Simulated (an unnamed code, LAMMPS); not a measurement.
# Settings and their price: liquid Cu86Zr14 (at. %) at 2000 K (159 atoms)

Density of this cell: 7.39 g/cm³. The cell holds 159 atoms: 136 Cu and 23 Zr. Its edges and angles: a = 13.415 Å, b = 13.415 Å, c = 13.415 Å, α = 90.0°, β = 90.0°, γ = 90.0°. 159 atoms (136 Cu, 23 Zr) placed at random at 7.51 g/cm³, melted at 2200 K for 10 ps at fixed volume with the Finnis-Sinclair Cu-Zr potential (Mendelev, file CuZr_mm.eam.fs of the LAMMPS distribution). Snapshot at the end of a hold of 10 ps at 2000 K and zero pressure.

Geometry: as in the input.

Reference run: Kohn-Sham DFT, PBE, PAW (set soft_2), plane waves (unnamed code), cutoff 420 eV, Γ point, cold smearing of 0.15 eV.

* r.m.s. force component: 1.408 eV/Å
* SCF cycles: 13
* time: 96 s on 16 threads of Arm Neoverse V1, shared host

Q: Estimate how much each variant changes the results, and its time and memory.
- band solver Davidson
- double precision throughout
- exchange-correlation on the plain grid
- looser SCF threshold
- tighter SCF threshold
- more empty bands
- Anderson mixing
- support functions low
- support functions medium
- support functions high
- support functions, mixed precision
- support functions, no search for missed states
- memory capped at 7.0 GiB

Differences are against the plane-wave reference (Kohn-Sham DFT, PBE, PAW (set soft_2), plane waves), whose r.m.s. force component is 1.41 eV/Å. Energies are set beside the reference only for runs with its functional, potentials and electron count. Times are for 16 threads of Arm Neoverse V1, shared host.

| run | Δ force, r.m.s. (meV/Å) | share of r.m.s. force (%) | Δ energy (meV/atom) | cycles | time | host memory (GiB) |
| --- | --- | --- | --- | --- | --- | --- |
| reference | - | - | - | 13 | 96 s | 8.4 |
| band solver Davidson | 0.004 | 3.0e-4 | 0 | 15 | 4.4 min | 12 |
| double precision throughout | 0 | 0 | 0 | 13 | 3.7 min | 7.0 |
| exchange-correlation on the plain grid | 0.028 | 0.002 | 9.0e-4 | 13 | 97 s | 8.3 |
| looser SCF threshold | 0.148 | 0.0105 | 3.0e-4 | 8 | 66 s | 8.4 |
| tighter SCF threshold | 0.005 | 4.0e-4 | 0 | 18 | 2.3 min | 8.4 |
| more empty bands | 0.003 | 2.0e-4 | 0 | 12 | 2 min | 11 |
| Anderson mixing | 0.004 | 3.0e-4 | 0 | 19 | 2 min | 8.4 |
| support functions low | 1.52 | 0.108 | -2.93 | 19 | 6.4 min | 8.1 |
| support functions medium | 1.49 | 0.106 | -2.93 | 20 | 6.4 min | 8.1 |
| support functions high | 1.02 | 0.0726 | -2.87 | 37 | 22 min | 13 |
| support functions, mixed precision | 1.49 | 0.106 | -2.93 | 20 | 6.4 min | 7.5 |
| support functions, no search for missed states | 1.49 | 0.106 | -2.93 | 20 | 6.5 min | 8.1 |
| memory capped at 7.0 GiB | 0.003 | 2.0e-4 | 0 | 13 | 2.3 min | 5.3 |

Double precision throughout had no effect here: forces stay within 0.002 meV/Å and the energy within 0.002 meV/atom. Among numerical settings that move the forces the force difference runs from 0.003 meV/Å (more empty bands) to 1.5 meV/Å (support functions low). At 159 atoms the fastest of the runs at a preset level, support functions low, takes 4.0 times the time of plane waves, in 19 SCF cycles against 13. Differences between support functions and plane waves include what basis error the plane-wave run still has. 

[Hosts, paths, dates, database ids (printed as entryN), source tags and the programs' standing remarks are cut or masked in the printed files.]
